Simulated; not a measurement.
# Mg on Al(100): change of the work function, part 2 of 2

Aim: the work function of Al(100) at several coverages of Mg (hollow site), and the dipole that each adsorbate carries.

Plane-wave DFT, PBE-D3(BJ), built-in PAW (the session's first sound run).

So far, work function, upper face (eV): step 2 (the clean slab) 4.33; step 3 (37 atoms, coverage 0.111 ML, cell 3x3) 3.56; step 4 (17 atoms, coverage 0.25 ML, cell 2x2) 3.15.

**5. The covered slab, k-mesh 5×5×1, coverage 0.5 ML**

System of this step: Mg/Al(100). The cell holds 18 atoms: 16 Al and 2 Mg. Its edges and angles: a = 5.728 Å, b = 5.728 Å, c = 26.009 Å, α = 90.0°, β = 90.0°, γ = 90.0°. Vacuum lies along c.

Input file input.yaml:

```yaml
crystal:
  lattice:
    - [5.7275649276, 0.0, 0.0]
    - [0.0, 5.7275649276, 0.0]
    - [0.0, 0.0, 26.0085902404]
  atoms:
    - { symbol: Al, position: [0.25, 0.25, 0.3460395168] }
    - { symbol: Al, position: [0.0, 0.0, 0.4238984081] }
    - { symbol: Al, position: [0.25, 0.25, 0.5035117758] }
    - { symbol: Al, position: [0.0, 0.0, 0.5823653243] }
    - { symbol: Al, position: [0.25, 0.75, 0.3460395168] }
    - { symbol: Al, position: [0.0, 0.5, 0.4238984081] }
    - { symbol: Al, position: [0.25, 0.75, 0.5035117758] }
    - { symbol: Al, position: [0.0, 0.5, 0.5823653243] }
    - { symbol: Al, position: [0.75, 0.25, 0.3460395168] }
    - { symbol: Al, position: [0.5, 0.0, 0.4238984081] }
    - { symbol: Al, position: [0.75, 0.25, 0.5035117758] }
    - { symbol: Al, position: [0.5, 0.0, 0.5823653243] }
    - { symbol: Al, position: [0.75, 0.75, 0.3460395168] }
    - { symbol: Al, position: [0.5, 0.5, 0.4238984081] }
    - { symbol: Al, position: [0.75, 0.75, 0.5035117758] }
    - { symbol: Al, position: [0.5, 0.5, 0.5823653243] }
    - { symbol: Mg, position: [0.25, 0.25, 0.6539604832] }
    - { symbol: Mg, position: [0.75, 0.75, 0.6539604832] }
kpoints:
  mp_grid: { grid: [5, 5, 1] }
hamiltonian:
  xc: pbe
  dispersion: d3bj
scf:
  occupations: { method: fermi_dirac, width: 0.1 }
  convergence: { dr2_threshold: 1.0e-08 }
efield:
  axis: 3
  dipole_correction: true
  ramp_position: 0.97
  ramp_width: 0.06
relax:
  f_tol: 0.02
  max_steps: 60
  constraints: [{ sites: [0, 1, 4, 5, 8, 9, 12, 13] }]
output:
  bader: true
  dos: { projected: true, e_range: [-8, 4] }
  write_potential: true
  write_density: true
  volumetric_format: npy
```

Command:

```bash
$ dft run input.yaml --threads 4 --pin off --max-ram 6144MiB --backend cpu --events-out ev --progress --plain --runs-dir out
```

Run time: 1.9 min. Hardware: 4 threads of Arm Neoverse N1, shared host; peak memory 1.3 GiB; 5.7 min of CPU time.

Relaxation path:

```csv
step,energy less that of the first step (eV),largest force component (eV/Å)
1,0.0000,0.7666
2,-0.1610,0.0914
3,-0.1665,0.0159
```

Forces are held to the 16 operations that the run works with; a distortion that breaks them can't arise in this run.

The atoms that moved most (Å):

```csv
atom,dx,dy,dz,length
Mg18,0.000,0.000,0.206,0.206
Mg17,0.000,0.000,0.206,0.206
Al7,0.000,0.000,0.017,0.017
Al11,0.000,0.000,0.017,0.017
Al12,0.000,0.000,-0.015,0.015
Al16,0.000,0.000,-0.015,0.015
Al8,0.000,0.000,-0.015,0.015
Al4,0.000,0.000,-0.015,0.015
```

The relaxed structure:

```cif
data_structure
_symmetry_space_group_name_H-M 'P 1'
_symmetry_Int_Tables_number 1
_cell_length_a 5.7276
_cell_length_b 5.7276
_cell_length_c 26.0086
_cell_angle_alpha 90.000
_cell_angle_beta 90.000
_cell_angle_gamma 90.000
_cell_volume 853.21
loop_
_atom_site_label
_atom_site_type_symbol
_atom_site_fract_x
_atom_site_fract_y
_atom_site_fract_z
_atom_site_occupancy
Al1 Al 0.25000 0.25000 0.34604 1
Al2 Al 0.00000 0.00000 0.42390 1
Al3 Al 0.25000 0.25000 0.50372 1
Al4 Al 0.00000 0.00000 0.58177 1
Al5 Al 0.25000 0.75000 0.34604 1
Al6 Al 0.00000 0.50000 0.42390 1
Al7 Al 0.25000 0.75000 0.50416 1
Al8 Al 0.00000 0.50000 0.58177 1
Al9 Al 0.75000 0.25000 0.34604 1
Al10 Al 0.50000 0.00000 0.42390 1
Al11 Al 0.75000 0.25000 0.50416 1
Al12 Al 0.50000 0.00000 0.58177 1
Al13 Al 0.75000 0.75000 0.34604 1
Al14 Al 0.50000 0.50000 0.42390 1
Al15 Al 0.75000 0.75000 0.50372 1
Al16 Al 0.50000 0.50000 0.58177 1
Mg17 Mg 0.25000 0.25000 0.66187 1
Mg18 Mg 0.75000 0.75000 0.66187 1
```

The density of states has structure finer than the step of the table below, so its rows give means over 0.5 eV, whole bins alone (the curve runs from -8 to 1.98 eV). Peaks (eV: height): -4.18: 18.2, -0.27: 18.2, 0.03: 18.5, 0.39: 21.0, 0.48: 22.6, 0.60: 20.8, 1.74: 19.3.

Table of density of states by energy, zero at the Fermi level; means over each step:

energy (eV), density of states (states/eV a cell) and a bar from the least value:
```
     -7.5        4.1 #####
     -7.0        3.8 ###
     -6.5        3.7 ###
     -6.0        6.7 ################
     -5.5        3.0 
     -5.0        5.8 ############
     -4.5        5.0 #########
     -4.0        6.8 #################
     -3.5        5.3 ##########
     -3.0        7.1 ##################
     -2.5        5.5 ###########
     -2.0        9.5 ############################
     -1.5        6.4 ###############
     -1.0        7.1 ##################
     -0.5        9.5 ############################
      0.0        8.7 #########################
      0.5        9.9 ##############################
      1.0        7.2 ##################
      1.5        8.4 ########################
```

The relaxation took 3 steps and lowered the energy by 0.17 eV; the largest force on the free atoms ends at 0.016 eV/Å.

The covered face has 3.63 eV, -0.70 eV against the clean one; the bare back face has moved by +0.00 eV, a measure of how thin the slab is.

**6. The covered slab, k-mesh 10×10×1, coverage 1 ML**

System of this step: Mg/Al(100). The cell holds 5 atoms: 4 Al and 1 Mg. Cell: a = 2.864 Å, b = 2.864 Å, c = 26.009 Å, α = 90.0°, β = 90.0°, γ = 90.0°. Vacuum lies along c.

input.yaml, the sections that differ from step 5:

```yaml
crystal:
  lattice:
    - [2.8637824638, 0.0, 0.0]
    - [0.0, 2.8637824638, 0.0]
    - [0.0, 0.0, 26.0085902404]
  atoms:
    - { symbol: Al, position: [0.5, 0.5, 0.3460395168] }
    - { symbol: Al, position: [0.0, 0.0, 0.4238984081] }
    - { symbol: Al, position: [0.5, 0.5, 0.5035117758] }
    - { symbol: Al, position: [0.0, 0.0, 0.5823653243] }
    - { symbol: Mg, position: [0.5, 0.5, 0.6539604832] }
kpoints:
  mp_grid: { grid: [10, 10, 1] }
relax:
  f_tol: 0.02
  max_steps: 60
  constraints: [{ sites: [0, 1] }]
output:
  bader: true
  write_potential: true
  write_density: true
  volumetric_format: npy
# hamiltonian, scf, efield: as in step 5
```

The job ended after 32 s (4 threads; peak memory 0.42 GiB; 95 s of CPU time).

Step by step:

```csv
step,energy less that of the first step (eV),largest force component (eV/Å)
1,0.0000,1.0579
2,-0.1579,0.2318
3,-0.1749,0.0294
4,-0.1750,0.0063
```

The run keeps the 8 symmetry operations that it works with, so distortions that break them were not tested.

The atoms that moved most (Å):

```csv
atom,dx,dy,dz,length
Mg5,0.000,0.000,0.373,0.373
Al3,0.000,0.000,0.018,0.018
```

The relaxed structure:

```xyz
5
Lattice="2.8638 0.0000 0.0000 0.0000 2.8638 0.0000 0.0000 0.0000 26.0086" Properties=species:S:1:pos:R:3
Al    1.4319    1.4319    9.0000
Al    0.0000    0.0000   11.0250
Al    1.4319    1.4319   13.1137
Al    0.0000    0.0000   15.1457
Mg    1.4319    1.4319   17.3820
```

The relaxation took 4 steps and lowered the energy by 0.18 eV; the largest force on the free atoms ends at 0.0063 eV/Å.

The covered face has 3.92 eV, -0.41 eV against the clean one; the bare back face has moved by +0.02 eV, a measure of how thin the slab is.

**7. Work function against coverage**

This step: plane-wave DFT, PBE-D3(BJ), built-in PAW; work function against coverage.

The runs are now put side by side.

This step gave:

```yaml
work_function_of_the_clean_face: 4.329 eV
largest_change_of_the_work_function: -1.177 eV
```

The work function of the covered face by coverage:

```csv
coverage (adsorbates/nm²),work function of the covered face (eV)
0.00,4.33
1.35,3.56
3.05,3.15
6.10,3.63
12.19,3.92
```

The dipole per adsorbate comes from the change of the cell's dipole. Coverage, by row:

```csv
coverage (1/nm²),coverage (ML),work function (eV),change (eV),"dipole per adsorbate, positive end outwards (debye)",mean height of the added atoms over the highest substrate atom (Å)
1.355,0.1111,3.564,-0.765,1.46,1.814
3.048,0.25,3.152,-1.177,0.985,1.863
6.097,0.5,3.632,-0.6965,0.304,2.083
12.19,1,3.916,-0.4128,0.095,2.236
```

**8. The 0.25 ML cell at another level of theory, cutoff 420 eV, functional PBEsol**

This step: plane-wave DFT, PBEsol, built-in PAW.

System of this step: Mg/Al(100). The cell holds 17 atoms: 16 Al and 1 Mg. Its edges and angles: a = 5.728 Å, b = 5.728 Å, c = 26.009 Å, α = 90.0°, β = 90.0°, γ = 90.0°. Vacuum lies along c.

The geometry is kept and the functional is PBEsol; other changes against the main runs: no dispersion term, which doesn't act on the electrons.

Input file input.yaml:

```yaml
crystal:
  lattice:
    - [5.7275649276, 0.0, 0.0]
    - [0.0, 5.7275649276, 0.0]
    - [0.0, 0.0, 26.0085902404]
  atoms:
    - { symbol: Al, position: [0.25, 0.25, 0.3460395168] }
    - { symbol: Al, position: [0.0, 0.0, 0.4238984081] }
    - { symbol: Al, position: [0.25, 0.25, 0.5060914761] }
    - { symbol: Al, position: [-0.0101982447, -0.0101982447, 0.581579991] }
    - { symbol: Al, position: [0.25, 0.75, 0.3460395168] }
    - { symbol: Al, position: [0.0, 0.5, 0.4238984081] }
    - { symbol: Al, position: [0.25, 0.75, 0.5037308134] }
    - { symbol: Al, position: [-0.0101982447, 0.5101982447, 0.581579991] }
    - { symbol: Al, position: [0.75, 0.25, 0.3460395168] }
    - { symbol: Al, position: [0.5, 0.0, 0.4238984081] }
    - { symbol: Al, position: [0.75, 0.25, 0.5037308134] }
    - { symbol: Al, position: [0.5101982447, -0.0101982447, 0.581579991] }
    - { symbol: Al, position: [0.75, 0.75, 0.3460395168] }
    - { symbol: Al, position: [0.5, 0.5, 0.4238984081] }
    - { symbol: Al, position: [0.75, 0.75, 0.5011263785] }
    - { symbol: Al, position: [0.5101982447, 0.5101982447, 0.581579991] }
    - { symbol: Mg, position: [0.25, 0.25, 0.653216167] }
kpoints:
  mp_grid: { grid: [5, 5, 1] }
hamiltonian:
  xc: pbesol
scf:
  occupations: { method: fermi_dirac, width: 0.1 }
  convergence: { dr2_threshold: 1.0e-08 }
efield:
  axis: 3
  dipole_correction: true
  ramp_position: 0.97
  ramp_width: 0.06
output:
  write_potential: true
  write_density: true
  volumetric_format: npy
```

Run time: 24 s. Hardware: 4 threads; peak memory 1.1 GiB.

Numbers from this step:

```
energy at zero smearing        : -10299.8583 eV
work function, upper face      : 3.162 eV
work function, lower face      : 4.339 eV
dipole along the normal        : 0.2134 e·Å
step between the vacuum levels : -1.177 eV
```

The work function comes to 3.16 eV, +0.01 eV from the first level.

**9. The 0.25 ML cell at another level of theory, cutoff 420 eV, functional RPBE**

This step: plane-wave DFT, RPBE, built-in PAW.

The geometry is kept and the functional is RPBE; other changes against the main runs: no dispersion term, which doesn't act on the electrons.

input.yaml, as its differences from that of step 8:

```diff
@@ -26,3 +26,3 @@
 hamiltonian:
-  xc: pbesol
+  xc: rpbe
 scf:
```

The job ended after 25 s (4 threads; peak memory 1.1 GiB).

Numbers from this step:

```yaml
energy_at_zero_smearing: -10569.7116 eV
work_function_upper_face: 3.073 eV
work_function_lower_face: 4.224 eV
dipole_along_the_normal: 0.2087 e·Å
step_between_the_vacuum_levels: -1.151 eV
```

The work function comes to 3.07 eV, -0.08 eV from the first level.

**10. The 0.25 ML cell at another level of theory, cutoff 1142.88 eV, functional PBE**

This step: plane-wave DFT, PBE, norm-conserving.

The geometry is kept and the functional is PBE; other changes against the main runs: norm-conserving files, cutoff 420 → 1142.88 and no dispersion term, which doesn't act on the electrons.

input.yaml, as its differences from that of step 9:

```diff
@@ -26,3 +26,4 @@
 hamiltonian:
-  xc: rpbe
+  xc: pbe
+  pseudopotentials: { kind: nc }
 scf:
```

It took 1.9 min on 4 threads; peak memory 3.9 GiB; 6.2 min of CPU time.

The work function comes to 3.15 eV, -0.00 eV from the first level.

**11. Comparing the runs**

Times are for 4 threads of Arm Neoverse N1, shared host. The series side by side:

```csv
no.,functional,"work function, upper face (eV)",dipole along the normal (e·Å),time,memory (GiB)
1,pbesol,3.162,0.2134,24 s,1.1
2,rpbe,3.073,0.2087,25 s,1.1
3,pbe,3.150,0.2072,1.9 min,3.9
```

**12. The same run with other settings**

This step: plane-wave DFT, PBE-D3(BJ), built-in PAW, but for the change named below.

System of this step: Mg/Al(100). The cell holds 5 atoms: 4 Al and 1 Mg. Cell: a = 2.864 Å, b = 2.864 Å, c = 26.009 Å, α = 90.0°, β = 90.0°, γ = 90.0°. Vacuum lies along c.

A run with a changed input: it repeats the earlier run at 1 ML with hamiltonian.pseudopotentials to kind: nc.

input.yaml, the sections that differ from step 10:

```yaml
crystal:
  lattice:
    - [2.8637824638, 0.0, 0.0]
    - [0.0, 2.8637824638, 0.0]
    - [0.0, 0.0, 26.0085902404]
  atoms:
    - { symbol: Al, position: [0.5, 0.5, 0.3460395168] }
    - { symbol: Al, position: [0.0, 0.0, 0.4238984081] }
    - { symbol: Al, position: [0.5, 0.5, 0.5035117758] }
    - { symbol: Al, position: [0.0, 0.0, 0.5823653243] }
    - { symbol: Mg, position: [0.5, 0.5, 0.6539604832] }
kpoints:
  mp_grid: { grid: [10, 10, 1] }
hamiltonian:
  xc: pbe
  dispersion: d3bj
  pseudopotentials: { kind: nc }
relax:
  f_tol: 0.02
  max_steps: 60
  constraints: [{ sites: [0, 1] }]
output:
  bader: true
  write_potential: true
  write_density: true
  volumetric_format: npy
# scf, efield: as in step 10
```

Wall time 0.03 s (4 threads); peak memory 0.11 GiB.

The program refused the input before any cycle.

The program's message: “Error: output.bader: true without hamiltonian.pseudopotentials.kind: paw|paw_fr|all_electron or hamiltonian.pseudopotentials.kind: all_electron — Bader charges are made of the all-electron density, an …”

**13. Varying the input**

This step: plane-wave DFT, PBE-D3(BJ), built-in PAW.

System of this step: Al(100). The cell holds 4 atoms: 4 Al. Cell: a = 2.864 Å, b = 2.864 Å, c = 24.075 Å, α = 90.0°, β = 90.0°, γ = 90.0°. Vacuum lies along c.

Another changed input: it repeats the earlier run at 0 ML with scf.algorithm to direct_min, scf.mixing.algorithm to broyden and scf.mixing.beta to 0.9.

input.yaml, the sections that differ from step 12:

```yaml
crystal:
  lattice:
    - [2.8637824638, 0.0, 0.0]
    - [0.0, 2.8637824638, 0.0]
    - [0.0, 0.0, 24.075]
  atoms:
    - { symbol: Al, position: [0.5, 0.5, 0.3738317757] }
    - { symbol: Al, position: [0.0, 0.0, 0.4579439252] }
    - { symbol: Al, position: [0.5, 0.5, 0.5420560748] }
    - { symbol: Al, position: [0.0, 0.0, 0.6261682243] }
hamiltonian:
  xc: pbe
  dispersion: d3bj
scf:
  occupations: { method: fermi_dirac, width: 0.1 }
  convergence: { dr2_threshold: 1.0e-08 }
  algorithm: direct_min
  mixing: { algorithm: broyden, beta: 0.9 }
output:
  write_potential: true
  write_density: true
  volumetric_format: npy
# kpoints, efield, relax: as in step 12
```

Elapsed: 31 s, on 4 threads; peak memory 0.37 GiB; 68 s of CPU time.

The steps of the relaxation:

```csv
step,energy less that of the first step (eV),largest force component (eV/Å)
1,0.0000,0.0864
2,-0.0040,0.0362
3,-0.0050,0.0064
```

Forces are held to the 8 operations that the run works with; a distortion that breaks them can't arise in this run.

The atoms that moved most (Å):

```csv
atom,dx,dy,dz,length
Al4,0.000,0.000,0.072,0.072
Al3,0.000,0.000,0.046,0.046
```

The relaxed structure:

```xyz
4
Lattice="2.8638 0.0000 0.0000 0.0000 2.8638 0.0000 0.0000 0.0000 24.0750" Properties=species:S:1:pos:R:3
Al    1.4319    1.4319    9.0000
Al    0.0000    0.0000   11.0250
Al    1.4319    1.4319   13.0956
Al    0.0000    0.0000   15.1465
```

Numbers from this step:

| Item | Value |
| --- | --- |
| energy at zero smearing | -2149.9511 eV |
| work function, upper face | 4.329 eV |
| dipole along the normal | 3.33e-4 e·Å |

```csv
quantity,this run,earlier run,difference
"work function, upper face (eV)",4.329,4.329,1.6e-4
dipole along the normal (e·Å),3.33e-4,3.45e-4,-1.2e-5
```

Nothing in the table moves by 0.01 in its unit (for the dipole 0.5 % and 5e-5 e·Å). The run took 18 SCF cycles against 20.

**14. What came out**

```json
{"work function of the clean face": "4.33 eV", "work function at 0.11 ML": "3.56 eV", "work function at 0.25 ML": "3.15 eV", "work function at 0.5 ML": "3.63 eV", "work function at 1 ML": "3.92 eV", "dipole per adsorbate at 0.11 ML, positive end outwards": "1.46 D"}
```

In words: Mg lowers the work function of Al(100) at the lowest coverage, by 0.77 eV: the adsorbate layer has its positive end outwards. The dipole per adsorbate falls from 1.46 to 0.10 D as the layer fills. Neighbouring dipoles depolarise each other, and heights and bonding change with coverage too. The work function passes a minimum near 0.25 ML among the coverages run and rises again. The slab has 4 layers, at the tabulated experimental lattice constant, one starting site was run, and quantum-size effects of a slab this thin can reach one or two tenths of an eV.

[Logs are printed without paths, hosts, clocks, repeated set-up lines and the standing remarks that a program may print on its own settings, such as how far it seeks lower states.]

[Hosts, paths, dates, database ids (printed as entryN), source tags and the programs' standing remarks are cut or masked in the printed files.]

[Maps of the electrostatic potential energy from the program leave out the sawtooth potential of an applied field or a dipole correction, so their vacuum need not be flat; planar profiles and work functions include it.]
